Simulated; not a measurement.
**WO2 monolayer (1T) under uniaxial strain along a, the zigzag direction, with the width clamped**

Wanted: the shifts of the zone-centre modes of WO2 monolayer (1T) with strain.

Method: DFT LDA, scalar-relativistic, plane waves, PAW; PAW set soft_1.

## 1. The structure

The cell holds 3 atoms: 1 W and 2 O. Its edges and angles: a = 2.820 Å, b = 2.820 Å, c = 28.308 Å, α = 90.0°, β = 90.0°, γ = 120.0°. Vacuum lies along c. The height across the vacuum is the one that the program set for its solve, not the one typed.

## 2. A rough relaxation first

The start is far from rest, so a relaxation with loose tolerances brings it close first. The program lengthens the typed cell of 20.0 Å along the normal to 28.3 Å, as its cut-off of the electrostatics needs, and moves no atom.

Contents of input.yaml:

```yaml
crystal:
  lattice:
    - [2.82, 0.0, 0.0]
    - [-1.41, 2.44219, 0.0]
    - [0.0, 0.0, 20.0]
  atoms:
    - { symbol: W, position: [0.0, 0.0, 0.5] }
    - { symbol: O, position: [0.333333, 0.666667, 0.55635] }
    - { symbol: O, position: [0.666667, 0.333333, 0.44365] }
  periodic: [true, true, false]
kpoints:
  mp_grid: { grid: [9, 9, 1] }
hamiltonian:
  xc: lda
  pseudopotentials: { kind: paw, paw: { folder: soft_1 }, xc_functional: pbe }
scf:
  occupations: { method: gaussian, width: 0.1 }
output:
  forces: true
  stress: true
  eigenvalues: true
relax:
  adjacent_minimum: "off"
  f_tol: 0.05
  max_steps: 80
  cell: { stress_2d_tol: 0.02 }
```

Run with:

```console
dft run input.yaml --threads 4 --pin off --max-ram 16384MiB --backend cpu --events-out ev --progress --plain --runs-dir out
```

Numbers of over 12 decimals in the logs are rounded to 6 here.

The program printed:

```text
[...]
F+E_penalty+E_count = -11240.95249727 eV   max|allowed force component| = 3.491e-4 eV/Å   (the final SCF, on the basis selected at the relaxed cell)
  cell:  # Å, volume = 200.7507 Å³
    - [2.861598, 0.0, 0]
    - [-1.430799, 2.478216, 0]
    - [0, 0, 28.308]
  atoms:
    - { symbol: W, position: [0, 0, 0.353257] }
    - { symbol: O, position: [0.333333, 0.666667, 0.394810] }
    - { symbol: O, position: [0.666667, 0.333333, 0.311705] }
[key lines of the parts left out:]
SCF converged after 6 iterations
Free energy (F): -11240.952497 eV
Fermi energy:    -6.208908 eV
P = ½ c Tr σ = 0.0127 N/m
```

It took 2.3 s on 4 threads of AMD EPYC 9R45, shared host; peak memory 0.5 GiB; 7.8 s of CPU time.

Step by step:

| step | energy less that of the first step (eV) | largest force component (eV/Å) | volume (Å³) |
| --- | --- | --- | --- |
| 1 | 0.0000 | 1.8308 | 194.96 |
| 2 | -0.1460 | 0.1540 | 201.06 |
| 3 | -0.1475 | 0.0147 | 200.54 |
| 4 | -0.1475 | 0.0002 | 200.52 |
| 5* | -0.1517 | 0.0012 | 200.52 |
| 6 | -0.1515 | 0.0003 | 200.75 |
| 7* | -0.1517 | 0.0003 | 200.75 |

Relaxation steps marked * repeat the geometry before them on a plane-wave basis chosen anew for their cell, so energy and pressure can jump there.

The run keeps the 12 symmetry operations that it works with, so distortions that break them were not tested.

| cell as run | before | after | change |
| --- | --- | --- | --- |
| a (Å) | 2.820 | 2.862 | +1.5 % |
| b (Å) | 2.820 | 2.862 | +1.5 % |

The atoms that moved most (Å, along periodic axes as changes of fractional coordinates times the final cell, across vacuum about the mean position):

| atom | dx | dy | dz | length |
| --- | --- | --- | --- | --- |
| O2 | 0.000 | 0.000 | 0.049 | 0.049 |
| O3 | 0.000 | 0.000 | -0.049 | 0.049 |

Final coordinates:

```cif
data_structure
_symmetry_space_group_name_H-M 'P 1'
_symmetry_Int_Tables_number 1
_cell_length_a 2.8616
_cell_length_b 2.8616
_cell_length_c 28.3080
_cell_angle_alpha 90.000
_cell_angle_beta 90.000
_cell_angle_gamma 120.000
_cell_volume 200.75
loop_
_atom_site_label
_atom_site_type_symbol
_atom_site_fract_x
_atom_site_fract_y
_atom_site_fract_z
_atom_site_occupancy
W1 W 0.00000 0.00000 0.35326 1
O2 O 0.33333 0.66667 0.39481 1
O3 O 0.66667 0.33333 0.31170 1
```

This step gave:

```yaml
gap_on_the_k_mesh: 0 eV
area_per_atom: 2.364 Å²
```

The relaxation ends with a largest force component of 3.5e-4 eV/Å.

## 3. Relaxation

Harmonic phonons are second derivatives at a point where the forces vanish, and they are wanted at zero stress, so atoms and cell are relaxed first.

Contents of input.yaml:

```yaml
crystal:
  lattice:
    - [2.8615977643, 0.0, 0.0]
    - [-1.4307988822, 2.4782163593, 0.0]
    - [0.0, 0.0, 28.308]
  atoms:
    - { symbol: W, position: [0.0, 0.0, 0.3532570298] }
    - { symbol: O, position: [0.3333333333, 0.6666666667, 0.3948095188] }
    - { symbol: O, position: [0.6666666667, 0.3333333333, 0.3117045408] }
  periodic: [true, true, false]
kpoints:
  mp_grid: { grid: [18, 18, 1] }
hamiltonian:
  xc: lda
  pseudopotentials: { kind: paw, paw: { folder: soft_1 }, xc_functional: pbe }
scf:
  occupations: { method: gaussian, width: 0.1 }
output:
  forces: true
  stress: true
  eigenvalues: true
  write_density: true
  write_potential: true
  elf: true
  volumetric_format: npy
relax:
  adjacent_minimum: "off"
  f_tol: 0.005
  max_steps: 80
  cell: { stress_2d_tol: 0.02 }
```

The program printed:

```text
[...]
Crystal: 3 atoms, lattice volume = 200.751 Å³
Basis set: ecut = 420 eV, 3935 PW (Γ)
Bands: 17, of which v1, the nominal top of the filled ones, is band 13 counted from 1 (12 counted from 0)
Symmetry: 12 space group operations
[...]
k-points: 37 of 324
[...]
SCF iter   1: F=—  HF=-11243.329132 eV  |F-HF|=—  |Δ(HF+E_count)|=         —  Δρ=6.76e-2  dr2=9.90e0  ethr=3.10e-3  ⟨swp⟩=12.2  Hψ=5545  notcnv=0
[...]
SCF iter   9: F=-11240.973529 eV  HF=-11240.973529 eV  |F-HF|=2.18e-11  |Δ(HF+E_count)|=   8.65e-9  Δρ=2.04e-7  dr2=1.15e-10  ethr=1.84e-11  ⟨swp⟩=11.2  Hψ=5368  notcnv=0
SCF 1 converged in 9 iterations: F = -11240.973529 eV  dr2 = 1.15e-10
[...]
relax step   1: F+E_penalty+E_count = -11240.97352884 eV  Δ(F+E_penalty+E_count) = +0.000e0 eV  max|allowed force component| = 6.378e-2 eV/Å  Δτ_max = 0.0000 Å  P = -0.275 N/m  Ω = 200.751 Å³  fix = [c, alpha, beta]  reactions: c -0.000 N/m  (9 SCF iters, dr2 threshold 1.00e-7 eV, accepted)
Crystal: 3 atoms, lattice volume = 199.753 Å³
Basis set: ecut = 420 eV, 3923 PW (Γ)
[...]
SCF iter   5: F=-11240.974876 eV  HF=-11240.974876 eV  |F-HF|=2.44e-8  |Δ(HF+E_count)|=   4.91e-7  Δρ=1.54e-6  dr2=4.08e-9  ethr=3.57e-10  ⟨swp⟩=12.8  Hψ=6318  notcnv=0
SCF 2 converged in 5 iterations: F = -11240.974876 eV  dr2 = 4.08e-9
relax step   2: F+E_penalty+E_count = -11240.97487594 eV  Δ(F+E_penalty+E_count) = -1.347e-3 eV  max|allowed force component| = 2.349e-4 eV/Å  Δτ_max = 0.0068 Å  P = +0.032 N/m  Ω = 199.753 Å³  energy of the carried Pulay correction = +6.441e-4 eV  fix = [c, alpha, beta]  reactions: c +0.000 N/m  (5 SCF iters, dr2 threshold 2.54e-7 eV, accepted)
Crystal: 3 atoms, lattice volume = 199.814 Å³
[...]
SCF iter   4: F=-11240.974838 eV  HF=-11240.974838 eV  |F-HF|=1.09e-10  |Δ(HF+E_count)|=   2.21e-9  Δρ=2.69e-7  dr2=1.05e-10  ethr=6.59e-12  ⟨swp⟩=12.3  Hψ=4934  notcnv=0
SCF 3 converged in 4 iterations: F = -11240.974838 eV  dr2 = 1.05e-10
relax step   3: F+E_penalty+E_count = -11240.97483849 eV  Δ(F+E_penalty+E_count) = +3.744e-5 eV  max|allowed force component| = 1.342e-4 eV/Å  Δτ_max = 0.0003 Å  P = -0.001 N/m  Ω = 199.814 Å³  energy of the carried Pulay correction = +6.044e-4 eV  fix = [c, alpha, beta]  reactions: c -0.000 N/m  (4 SCF iters, dr2 threshold 1.71e-9 eV, accepted)
[...]
SCF iter   5: F=-11240.974234 eV  HF=-11240.974234 eV  |F-HF|=2.73e-11  |Δ(HF+E_count)|=  2.07e-10  Δρ=2.88e-8  dr2=1.53e-12  ethr=1.00e-12  ⟨swp⟩=16.7  Hψ=5563  notcnv=0
SCF 4 converged in 5 iterations: F = -11240.974234 eV  dr2 = 1.53e-12
relax step   4: F+E_penalty+E_count = -11240.97423438 eV  Δ(F+E_penalty+E_count) = +6.041e-4 eV  max|allowed force component| = 2.917e-4 eV/Å  Δτ_max = 0.0000 Å  P = -0.017 N/m  Ω = 199.814 Å³  fix = [c, alpha, beta]  reactions: c -0.000 N/m  stress off target by 1.72e-2 N/m on what of the cell is left free  SCF on the basis re-selected at this cell (its energy is not comparable with the rows above)  (5 SCF iters)
basis re-selected at this cell: Δ(F+E_penalty+E_count) = +6.041e-4 eV, ΔP = -0.016 N/m vs the last step (what re-selecting the basis moved, of the pressure what is left beyond the Pulay correction that the steps carried, after the strain that the cell walked since its last selection, with what the two solves' SCF thresholds leave and, on support functions, any second-order correction that the steps lacked; it is no m [...]
WARN: The output density's exchange-correlation potential varies sharply where the density is thin. Do not read a vacuum level from v_tot or v_xc, or from such a field of the output density. On a cell that repeats whose density bears no net charge and no dipole along the vacuum's axis use v_es (v_loc + v_h of the components); under efield.dipole_correction with no amplitude use v_es + v_field, which holds any externa [...]
SCF converged after 5 iterations
Free energy (F): -11240.974234 eV
[...]
Internal energy: -11240.967274 eV  (E = F + TS)
E sigma→0 (E₀):  -11240.970754 eV
Entropy (-TS):   -0.006960 eV (-2.320 meV/atom)
Fermi energy:    -6.248177 eV
[...]
--- Forces (eV/Å), atoms counted from 1 ---
  atom   1  W     -0.00000000     0.00000000     0.00000000
  atom   2  O     -0.00000000     0.00000000    -0.00029171
  atom   3  O      0.00000000     0.00000000     0.00029171
  max |Σ_I F_I| component: 3.70e-17 eV/Å
--- 2D stress c σ (N/m, compression-positive) ---
       -0.017236      -0.000000       0.000000
       -0.000000      -0.017236       0.000000
        0.000000       0.000000      -0.000000
  P = ½ c Tr σ = -0.0172 N/m
--- Band table (eV; the first three rows and the last of 37) ---
  k-point 0: bands = [... 9 lower, -10.6724, -9.7542, -9.7542, -6.7145, -6.7145, -5.5326, -2.5083, -1.5860]
  k-point 1: bands = [... 9 lower, -10.5651, -9.9976, -9.8512, -6.7216, -6.5943, -5.5194, -2.3409, -1.7319]
  k-point 2: bands = [... 9 lower, -10.6293, -10.3080, -10.0854, -6.7882, -6.2845, -5.4581, -2.1449, -1.7231]
  k-point 36: bands = [... 9 lower, -11.6921, -11.6921, -10.8650, -5.3201, -5.2256, -5.2256, -0.4939, -0.4939]
--- Relaxed structure (3 steps of the walk, 3 accepted, 1 SCFs on fresh bases) ---
[...]
cell:  # Å, volume = 199.8144 Å³
    - [2.854917, 2.8800005929430156e-11, 0]
    - [-1.427459, 2.472431, 0]
    - [0, 0, 28.308]
  atoms:
    - { symbol: W, position: [0, 0, 0.3532570298] }
    - { symbol: O, position: [0.333333, 0.666667, 0.395042] }
    - { symbol: O, position: [0.666667, 0.333333, 0.311472] }
```

Elapsed: 3.5 s, on 4 threads; peak memory 0.6 GiB.

The steps of the relaxation:

| step | energy less that of the first step (eV) | largest force component (eV/Å) | volume (Å³) |
| --- | --- | --- | --- |
| 1 | 0.0000 | 0.0638 | 200.75 |
| 2 | -0.0013 | 0.0002 | 199.75 |
| 3 | -0.0013 | 0.0001 | 199.81 |
| 4* | -0.0007 | 0.0003 | 199.81 |

Relaxation steps marked * repeat the geometry before them on a plane-wave basis chosen anew for their cell, so energy and pressure can jump there.

The run keeps the 12 symmetry operations that it works with, so distortions that break them were not tested.

| cell as run | before | after | change |
| --- | --- | --- | --- |
| a (Å) | 2.862 | 2.855 | -0.2 % |
| b (Å) | 2.862 | 2.855 | -0.2 % |

Final coordinates:

```
W O
1.0
     2.85492    0.00000    0.00000
    -1.42746    2.47243    0.00000
     0.00000    0.00000   28.30800
W O
1 2
Direct
  0.00000 0.00000 0.35326
  0.33333 0.66667 0.39504
  0.66667 0.33333 0.31147
```

This step gave:

- area per atom: 2.353 Å²

Valence density in the ac plane at fractional y = 0.000, with atoms of W within 0.2 Å of it. It is the smooth field of the valence electrons, not physical close to the nuclei.

Values in e/Å³, 24 rows by 15 columns, each cell a mean:
```
0.0 0.0 0.0 0.0 0.0 0.0 0.0 0.0 0.0 0.0 0.0 0.0 0.0 0.0 0.0
0.0 0.0 0.0 0.0 0.0 0.0 0.0 0.0 0.0 0.0 0.0 0.0 0.0 0.0 0.0
0.0 0.0 0.0 0.0 0.0 0.0 0.0 0.0 0.0 0.0 0.0 0.0 0.0 0.0 0.0
0.0 0.0 0.0 0.0 0.0 0.0 0.0 0.0 0.0 0.0 0.0 0.0 0.0 0.0 0.0
0.0 0.0 0.0 0.0 0.0 0.0 0.0 0.0 0.0 0.0 0.0 0.0 0.0 0.0 0.0
0.0 0.0 0.0 0.0 0.0 0.0 0.0 0.0 0.0 0.0 0.0 0.0 0.0 0.0 0.0
0.0 0.0 0.0 0.0 0.0 0.0 0.0 0.0 0.0 0.0 0.0 0.0 0.0 0.0 0.0
0.0 0.0 0.0 0.0 0.0 0.0 0.0 0.0 0.0 0.0 0.0 0.0 0.0 0.0 0.0
0.0 0.0 0.0 0.0 0.0 0.0 0.0 0.0 0.0 0.0 0.0 0.0 0.0 0.0 0.0
0.0 0.0 0.0 0.0 0.0 0.0 0.0 0.0 0.0 0.0 0.0 0.0 0.0 0.0 0.0
0.0 0.0 0.0 0.0 0.0 0.0 0.0 0.0 0.0 0.0 0.0 0.0 0.0 0.0 0.0
0.0 0.0 0.0 0.0 0.0 0.0 0.0 0.0 0.0 0.0 0.0 0.0 0.0 0.0 0.0
0.0 0.0 0.0 0.0 0.0 0.0 0.0 0.0 0.0 0.0 0.0 0.0 0.0 0.0 0.0
0.0 0.0 0.0 0.0 0.0 0.1 0.1 0.1 0.1 0.1 0.1 0.0 0.0 0.0 0.0
1.0 1.0 0.7 0.5 0.4 0.4 0.5 0.5 0.5 0.5 0.4 0.4 0.5 0.7 1.0
5.2 5.2 4.6 3.0 1.4 0.7 0.4 0.4 0.4 0.4 0.7 1.4 3.0 4.6 5.2
0.6 0.5 0.4 0.3 0.3 0.4 0.4 0.5 0.5 0.4 0.4 0.3 0.3 0.4 0.5
0.0 0.0 0.0 0.0 0.0 0.0 0.0 0.0 0.0 0.0 0.0 0.0 0.0 0.0 0.0
0.0 0.0 0.0 0.0 0.0 0.0 0.0 0.0 0.0 0.0 0.0 0.0 0.0 0.0 0.0
0.0 0.0 0.0 0.0 0.0 0.0 0.0 0.0 0.0 0.0 0.0 0.0 0.0 0.0 0.0
0.0 0.0 0.0 0.0 0.0 0.0 0.0 0.0 0.0 0.0 0.0 0.0 0.0 0.0 0.0
0.0 0.0 0.0 0.0 0.0 0.0 0.0 0.0 0.0 0.0 0.0 0.0 0.0 0.0 0.0
0.0 0.0 0.0 0.0 0.0 0.0 0.0 0.0 0.0 0.0 0.0 0.0 0.0 0.0 0.0
0.0 0.0 0.0 0.0 0.0 0.0 0.0 0.0 0.0 0.0 0.0 0.0 0.0 0.0 0.0
```
Columns run along a (2.9 Å), rows up along c (28.3 Å). Atoms in or near the plane, at fractional coordinates: W at (0.00, 0.35).

ELF in the ac plane at fractional y = 0.000, with atoms of W within 0.2 Å of it. It is the smooth field of the valence electrons, not physical close to the nuclei.

Ten even steps from '_' (0.00) to '@' (0.64), each cell a mean:
```
______________________________
______________________________
______________________________
______________________________
______________________________
______________________________
______________________________
______________________________
______________________________
______________________________
______________________________
______________________________
______________________________
________..::--====--::..______
====----==**%%@@@@%%**==----==
++##@@@@**----====----**@@@@##
----::::==**%%@@@@%%**==::::--
__________..::----::..________
______________________________
______________________________
______________________________
______________________________
______________________________
______________________________
```
Columns run along a (2.9 Å), rows up along c (28.3 Å). Atoms in or near the plane, at fractional coordinates: W at (0.00, 0.35).

Electrostatic potential energy in the ac plane at fractional y = 0.000, with atoms of W within 0.2 Å of it. With pseudopotentials it is smooth inside the atoms' cores, unlike the true potential.

Ten even steps from '0' (-35 eV) to '9' (0 eV), each cell a mean:
```
999999999999999
999999999999999
999999999999999
999999999999999
999999999999999
999999999999999
999999999999999
999999999999999
999999999999999
999999999999999
999999999999999
999999999999999
999999999999999
999999999999999
445567888876554
000003666630000
556778888887765
999999999999999
999999999999999
999999999999999
999999999999999
999999999999999
999999999999999
999999999999999
```
Columns run along a (2.9 Å; values clipped at the 3rd and 97th percentile), rows up along c (28.3 Å). Atoms in or near the plane, at fractional coordinates: W at (0.00, 0.35).

(Continued in part 2 of 3.)

[Logs are printed without paths, hosts, clocks, repeated set-up lines and the standing remarks that a program may print on its own settings, such as how far it seeks lower states.]

[Hosts, paths, dates, database ids (printed as entryN), source tags and the programs' standing remarks are cut or masked in the printed files.]
